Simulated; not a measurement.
# Angle-resolved view of WS2 on MoS2, part 2 of 2

On which sheet do the band edges of WS2 on MoS2 lie? Spin–orbit coupling is left out of the bands unless a step names it.

DFT, PBE, plane-wave PAW, default files, scalar-relativistic.

So far, gap on the k-mesh (eV): step 2 (relaxation) 1.39.

## 3. Effective bands (continued)

Regions along c: top from 11.7 to 23.3 Å, bottom from 0.0 to 11.7 Å.

States with weight above 0.08 nearest the zero at K of the zone, within the window kept, -5.3 to 2.8 eV (levels that the program groups as degenerate share a row):

```csv
E (eV),"weight, total","weight, top","weight, bottom"
-3.84,1.00,0.32,0.68
-3.43,1.00,1.00,0.00
-3.27,1.00,0.00,1.00
-2.75,1.00,0.53,0.47
-2.35,1.00,0.47,0.53
-0.36,1.00,0.00,1.00
-0.14,1.00,1.00,0.00
1.39,1.00,0.00,1.00
1.78,1.00,1.00,0.00
2.68,1.00,0.01,0.99
```

States with weight above 0.08 nearest the zero at Γ of the zone, within the window kept, -5.3 to 2.8 eV (levels that the program groups as degenerate share a row):

```csv
E (eV),"weight, total","weight, top","weight, bottom"
-2.95,2.00,1.41,0.59
-2.65,1.00,0.58,0.42
-1.90,1.00,0.42,0.58
-1.83,2.00,0.00,2.00
-1.71,2.00,2.00,0.00
-0.53,1.00,0.37,0.63
0.00,1.00,0.63,0.37
2.46,2.00,0.01,1.99
2.71,2.00,0.11,1.89
2.81,2.00,1.91,0.09
```

States with weight above 0.08 nearest the zero at M of the zone, within the window kept, -5.3 to 2.8 eV (levels that the program groups as degenerate share a row):

```csv
E (eV),"weight, total","weight, top","weight, bottom"
-3.52,1.00,0.21,0.79
-2.50,1.00,0.57,0.42
-2.12,1.00,0.42,0.57
-1.36,1.00,0.94,0.07
-1.28,1.00,0.07,0.94
-1.13,1.00,0.70,0.30
-0.92,1.00,0.30,0.70
1.97,1.00,0.00,1.00
2.46,1.00,0.01,0.99
2.82,1.00,1.00,0.00
```

The largest force component on a free atom is 0.137 eV/Å. The relaxation held a dispersion term that this run leaves out, so the two needn't agree; the term doesn't enter the levels.

## 4. Unfolding onto the lower sheet

Input file input.yaml:

```yaml
crystal:
  lattice:
    - [3.159, 0.0, 0.0]
    - [-1.5795, 2.7357742506, 0.0]
    - [0.0, 0.0, 23.3615070246]
  atoms:
    - { symbol: S, position: [0.0, 0.0, 0.708923929] }
    - { symbol: W, position: [0.3333333333, 0.6666666667, 0.6414140735] }
    - { symbol: S, position: [0.0, 0.0, 0.5740120543] }
    - { symbol: S, position: [0.0, 0.0, 0.4241007294] }
    - { symbol: Mo, position: [0.6666666667, 0.3333333333, 0.3572059506] }
    - { symbol: S, position: [0.0, 0.0, 0.2902474802] }
kpoints:
  mp_grid: { grid: [12, 12, 1] }
scf:
  occupations: { method: fermi_dirac, width: 0.02 }
  n_extra_bands: 8
hamiltonian:
  xc: pbe
  pseudopotentials: { kind: paw }
output:
  forces: true
  write_potential: true
  volumetric_format: []
  eigenstates:
    kpoints:
      - [0.33333333, 0.33333333, 0.0]
      - [0.31666667, 0.31666667, 0.0]
      - [0.3, 0.3, 0.0]
      - [0.28333333, 0.28333333, 0.0]
      - [0.26666667, 0.26666667, 0.0]
      - [0.25, 0.25, 0.0]
      # [... 40 more points ...]
      - [0.36666667, 0.26666667, 0.0]
      - [0.35, 0.3, 0.0]
    e_range: [-6.0, 4.0]
    unfold:
      supercell_matrix: [[1, 0, 0], [0, 1, 0], [0, 0, 1]]
      layers: { axis: 3, edges: [0.000609, 0.49906, 0.998562] }
efield:
  axis: 3
  dipole_correction: true
```

Launch:

```
dft run input.yaml --threads 4 --pin off --max-ram 12288MiB --backend cpu --events-out ev --progress --plain --runs-dir out
```

Wall time 12 s (4 threads of Arm Neoverse V2, shared host); peak memory 0.57 GiB; 46 s of CPU time.

A(k,E), total over k along the path and E. Zero: valence-band maximum.

Ten even steps from '0' (0.1 eV⁻¹) to '9' (9.2 eV⁻¹), each cell a mean:
```
223322333589998643223322233222
012333345664445654432222211100
111222344310001233333222111111
221112221000000011111000000112
100000000000000000000000000001
000000000000000000000000000000
000000000000000000000000000000
000000000001110000000000000000
220000000121112100000000000122
122100012222222221000000122321
001232232110001123100123321000
000013432221112222334554200000
000122222235653222355321310000
001221111134544323543221231100
222102333432222354222222233222
211022114555555533210111113122
210220023356665311232100002212
334421333331112331012333323543
235443333200000233100111122232
333223422000000023421111111233
321124220000000001243333322233
210032100000000000123311100012
```
Columns: k along the path (Å⁻¹) from 0 to 3.14; rows upwards: E (eV) from -5.01 to 2.84.

A(k,E), top over k along the path and E. Zero: valence-band maximum.

Values in eV⁻¹, 12 rows by 16 columns, each cell a mean:
```
0.36 0.93 0.97 1.78 2.64 3.16 2.85 3.08 2.91 2.07 2.09 1.75 1.07 1.14 0.97 0.35
1.14 0.65 0.88 1.14 1.04 0.44 0.26 0.31 0.70 0.93 0.54 0.21 0.13 0.14 0.51 1.14
0.21 0.10 0.17 0.28 0.19 0.13 0.12 0.13 0.15 0.16 0.11 0.08 0.07 0.07 0.09 0.21
0.15 0.08 0.08 0.10 0.12 0.16 0.20 0.18 0.13 0.09 0.07 0.07 0.07 0.07 0.09 0.15
1.08 0.36 0.13 0.14 0.40 0.87 0.90 0.90 0.64 0.16 0.10 0.10 0.12 0.19 0.55 1.09
0.27 1.00 1.08 1.09 1.19 0.69 0.58 0.61 0.89 0.96 0.33 0.47 0.88 1.14 0.83 0.26
0.12 0.25 0.87 1.41 1.22 1.33 1.74 1.52 1.12 1.15 1.99 2.18 1.78 0.54 0.17 0.11
0.57 0.97 0.92 1.05 1.01 1.57 1.73 1.69 1.69 1.99 1.71 1.09 0.93 1.51 0.80 0.56
0.93 0.52 0.96 0.83 1.81 2.25 2.61 2.41 1.80 1.41 0.80 0.67 0.73 1.00 1.13 0.94
1.41 1.66 1.12 1.23 1.46 1.54 0.89 1.29 1.47 0.62 0.95 1.21 1.16 1.11 1.80 1.46
1.52 1.83 1.33 1.43 1.17 0.36 0.13 0.17 0.95 1.32 0.62 0.51 0.53 0.68 0.99 1.45
1.18 0.63 1.71 1.40 0.46 0.08 0.06 0.06 0.16 1.05 1.99 1.51 1.09 1.02 0.91 1.19
```
Columns: k along the path (Å⁻¹) from 0 to 3.14; rows upwards: E (eV) from -5.01 to 2.84.

A(k,E), bottom over k along the path and E. Zero: valence-band maximum.

Ten even steps from '_' (0.05 eV⁻¹) to '@' (4.64 eV⁻¹), each cell a mean:
```
--==++++==::......--##@@@@@@##==::::--..........::----------
......--==++++++++##%%######%%%%**==::..::--------::..____..
____..::::::--==++++::......::====++++**++==----------..____
::::::::::------::..____________..::::::........__....--::::
::..______....__________________________________________..::
____________________________________________________________
____________________________________________________________
________________________..__________________________________
::..______________..............________________________..::
::--::__________::::::::::::::::::..____________....::--::::
____..--::::::----::..______....::--..____..------::..______
______..::====--::::::......::::::::----==++++==::__________
______..::::::::..::::==++==--::::::--++==--....--..________
__..::::............--++**++==::..--++==--::::::::==::..____
::::::....::------==--::::::--==++==::..::::::::::----::::::
::..____::::....==++++======++++----::..____........--..::::
::....::::____::----++******++--::..::--::..________..--..::
--==++==::::------==--......::==--..__..::--------::--++==--
--==++==========--::__________..====::____..............----
--==--::--==++--..______________..--++==::::........::::----
--::____..--..______________________::==--::------::::::::--
--..____::..__________________________..----......______..--
```
Columns: k along the path (Å⁻¹) from 0 to 3.14; rows upwards: E (eV) from -5.01 to 2.84.

Peaks of A(k,E) at the labelled points: for each region the eleven nearest the zero at most, each over 6 % of that point's highest, and the highest may be left out; weight and spread sum the levels within three half widths or 0.3 eV, so near peaks share levels. Peaks of the spectral function, the first 40 of 63 rows:

```csv
point,weight on,E (eV),A (1/eV),weight near the peak,rms spread of levels (eV)
K,total,-3.85,3.189,3,0.299
K,total,-3.37,3.831,2,0.08
K,total,-2.75,2.766,2,0.2
K,total,-2.35,2.579,2,0.2
K,total,-0.33,2.911,2,0.113
K,total,-0.17,2.913,2,0.113
K,total,1.39,2.512,2,0.197
K,total,1.77,2.547,2,0.197
K,total,2.69,2.625,2,0.228
K,top,-4.67,2.294,1.002,0.03
K,top,-4.15,1.845,1.006,0.149
K,top,-3.85,1.306,2.001,0.331
K,top,-3.43,2.365,1.324,0.178
K,top,-2.75,1.388,0.996,0.199
K,top,-2.35,1.219,0.996,0.199
K,top,-0.13,2.154,1,0.006
K,top,1.79,2.177,1,0.006
K,bottom,-4.47,2.534,1.326,0.136
K,bottom,-4.19,1.495,1.994,0.284
K,bottom,-3.85,1.883,0.999,0.15
K,bottom,-3.27,2.395,1,0.008
K,bottom,-2.75,1.378,1.004,0.199
K,bottom,-2.35,1.36,1.004,0.199
K,bottom,-0.37,2.168,1,0.007
K,bottom,1.39,2.193,1,0.001
K,bottom,2.67,2.29,0.991,0
Γ,total,-2.95,9.108,5,0.122
Γ,total,-1.81,8.873,5,0.076
Γ,total,-0.53,2.508,1,0
Γ,total,-0.01,2.43,1,0
Γ,total,2.79,10.36,8,0.173
Γ,top,-2.95,4.579,2.584,0.127
Γ,top,-1.71,4.705,2.416,0.073
Γ,top,-0.53,0.996,0.367,0
Γ,top,-0.01,1.47,0.631,0
Γ,bottom,-2.95,4.528,2.416,0.115
Γ,bottom,-1.85,5.432,2.584,0.029
Γ,bottom,-0.53,1.512,0.633,0
Γ,bottom,-0.01,0.961,0.369,0
Γ,bottom,2.49,5.478,4,0.127
```

The planar mean, electrostatic potential oscillates, so the rows of the table below give means over windows of 1 Å about each position, cut where the curve ends. Its maxima inside the range that stand out by 2 % of the span (Å: eV): 7.4: -6.56, 9.2: -6.68, 11.7: 5.08, 14.0: -6.89, 15.9: -6.77. Its minima: 6.9: -8.25, 8.3: -19.0, 9.8: -8.29, 13.6: -8.33, 15.0: -17.9, 16.4: -8.30.

From the valence-band maximum. The planar mean, electrostatic potential by z; means over each step:

```csv
z (Å),"planar mean, electrostatic potential (eV)"
0,5.56
1,5.57
2,5.57
3,5.57
4,5.56
5,5.28
6,0.0295
7,-7.60
8,-14.2
9,-10.6
10,-6.91
11,2.97
12,4.46
13,-4.23
14,-8.32
15,-15.7
16,-8.15
17,-3.90
18,4.72
19,5.52
20,5.55
21,5.55
22,5.55
23,5.56
```

Regions along c: top from 11.7 to 23.3 Å, bottom from 0.0 to 11.7 Å.

States with weight above 0.08 nearest the zero at K of the zone, within the window kept, -5.3 to 2.8 eV (levels that the program groups as degenerate share a row):

(Unchanged from step 3.)

States with weight above 0.08 nearest the zero at Γ of the zone, within the window kept, -5.3 to 2.8 eV (levels that the program groups as degenerate share a row):

(Unchanged from step 3.)

States with weight above 0.08 nearest the zero at M of the zone, within the window kept, -5.3 to 2.8 eV (levels that the program groups as degenerate share a row):

(Unchanged from step 3.)

The largest force component on a free atom is 0.137 eV/Å. The relaxation held a dispersion term that this run leaves out, so the two needn't agree; the term doesn't enter the levels.

## 5. Another try

In this try the input is made faulty on purpose, to show what that does.

This step: DFT, PBE, plane-wave PAW, default files, scalar-relativistic; changed: total_charge = 10, scf.max_iter = 100.

input.yaml, the sections that differ from step 4:

```yaml
scf:
  occupations: { method: fermi_dirac, width: 0.02 }
  n_extra_bands: 8
  max_iter: 100
output:
  forces: true
  write_potential: true
  volumetric_format: []
  dos:
    projected: true
    de: 0.05
    e_range: [-30, 12]
    method: { smearing: { sigma: 0.12, scheme: gaussian } }
total_charge: 10
# crystal, kpoints, hamiltonian, efield: as in step 4
```

It took 0.03 s on 4 threads; peak memory 0.031 GiB.

The run ended with an error.

The program's message: “Error: efield: with total_charge ≠ 0 without external_charges — the saw-weighted dipole of a charged cell depends on the ramp position (the isolated-slab reference a dipole correction restores does no …”

The change that led to it: total_charge = 10.

## 6. Summary of results

| Quantity | Value |
| --- | --- |
| least gap of the main run, on its meshes and path | 1.39 eV |
| ionisation potential, upper and lower face | 5.55 and 5.57 eV |
| strongest listed peak within 13 eV of the zero, at 1486.7 eV | 12.7 eV binding, mostly S 3s |
| strongest listed peak within 13 eV of the zero, at 21.2 eV | 3.6 eV binding, mostly W 5d |
| W 5d centre of the filled part | -3.91 eV (4.9 states an atom) |

In words: WS2 on MoS2 has a gap of 1.39 eV. At 21.2 eV the valence spectrum has its highest listed peaks within 10.8 eV at 1.0 eV (W 5d), 2.3 eV (mixed, W 5d leading), 3.6 eV (W 5d), 4.5 eV (W 5d) and 5.7 eV (W 5d). At 1486.7 eV the valence spectrum has its highest listed peaks within 13 eV at 1.0 eV (W 5d), 2.3 eV (W 5d), 3.6 eV (W 5d), 4.5 eV (W 5d) and 12.7 eV (S 3s). The shell named is the one with most of the intensity, cross sections included, not always the one with most states there. In the main run, from 1486.7 eV towards hard X-rays the S 3s share grows by 14 points, as its cross section falls more slowly with photon energy than those of the shells it gains on. With unfolded onto the lower sheet's zone, the ionisation potential stays within 0.02 eV. Spin–orbit coupling is left out, which matters for the heavy atoms here. Semilocal Kohn–Sham gaps are too small.

[Logs are printed without paths, hosts, clocks, repeated set-up lines and the standing remarks that a program may print on its own settings, such as how far it seeks lower states.]

[Hosts, paths, dates, database ids (printed as entryN), source tags and the programs' standing remarks are cut or masked in the printed files.]

[Maps of the electrostatic potential energy from the program leave out the sawtooth potential of an applied field or a dipole correction, so their vacuum need not be flat; work functions include it.]
